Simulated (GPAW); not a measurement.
```cif
data_k10cl
_symmetry_space_group_name_H-M 'P 1'
_symmetry_Int_Tables_number 1
_cell_length_a 9.0000
_cell_length_b 9.0000
_cell_length_c 41.2000
_cell_angle_alpha 90.000
_cell_angle_beta 90.000
_cell_angle_gamma 90.000
_cell_volume 3337.20
loop_
_atom_site_label
_atom_site_type_symbol
_atom_site_fract_x
_atom_site_fract_y
_atom_site_fract_z
_atom_site_occupancy
K1 K 0.50000 0.50000 0.04976 1
K2 K 0.50000 0.50000 0.14927 1
K3 K 0.50000 0.50000 0.24879 1
K4 K 0.50000 0.50000 0.34830 1
K5 K 0.50000 0.50000 0.44782 1
Cl6 Cl 0.70093 0.50000 0.50000 1
K7 K 0.50000 0.50000 0.55218 1
K8 K 0.50000 0.50000 0.65170 1
K9 K 0.50000 0.50000 0.75121 1
K10 K 0.50000 0.50000 0.85073 1
K11 K 0.50000 0.50000 0.95024 1
_calc_subject 'The basis that the transmission of a K chain with a Cl atom bridging one bond needs'
_calc_method 'GPAW LCAO, PAW setups; Landauer transmission from Green's functions with principal layers (ASE), zero bias (and 1 further level or step)'
_calc_program 'GPAW 26.7.0'
_calc_settings_of_one_run 'DZP basis, PBE, grid spacing 0.2 Å, smearing width 0.1 eV, energies (-2, 2, 0.05) eV, broadening 0.0001 eV, 1×1×2 SCF mesh, 9 k-points along the leads, period 12.3 Å, temperature 500 K, bias (0.1, 0.2, 0.5, 1, 1.5, 2) V'
_calc_cost '6 runs, 6.2 min in all on 1 thread of Arm Neoverse V2, shared host (the runs of this entry)'
_calc_notes 'The geometry was built from estimated bond lengths and not relaxed, so the numbers describe this model structure. The run had no spin polarisation, so a magnetic state, which chains and small molecules with open shells often have, wasn’t tested. The currents use the zero-bias T(E) throughout, which holds only while the bias is small against the distance to the nearest feature.'
_calc_conductance '0.203 G₀'
_calc_transmission_at_the_fermi_level_mean_of_the_spins '0.206'
_calc_thermopower '-19.4 μV/K'
```

[Logs are printed without paths, hosts, clocks, repeated set-up lines and the standing remarks that a program may print on its own settings, such as how far it seeks lower states.]

[Hosts, paths, dates, database ids (printed as entryN), source tags and the programs' standing remarks are cut or masked in the printed files.]
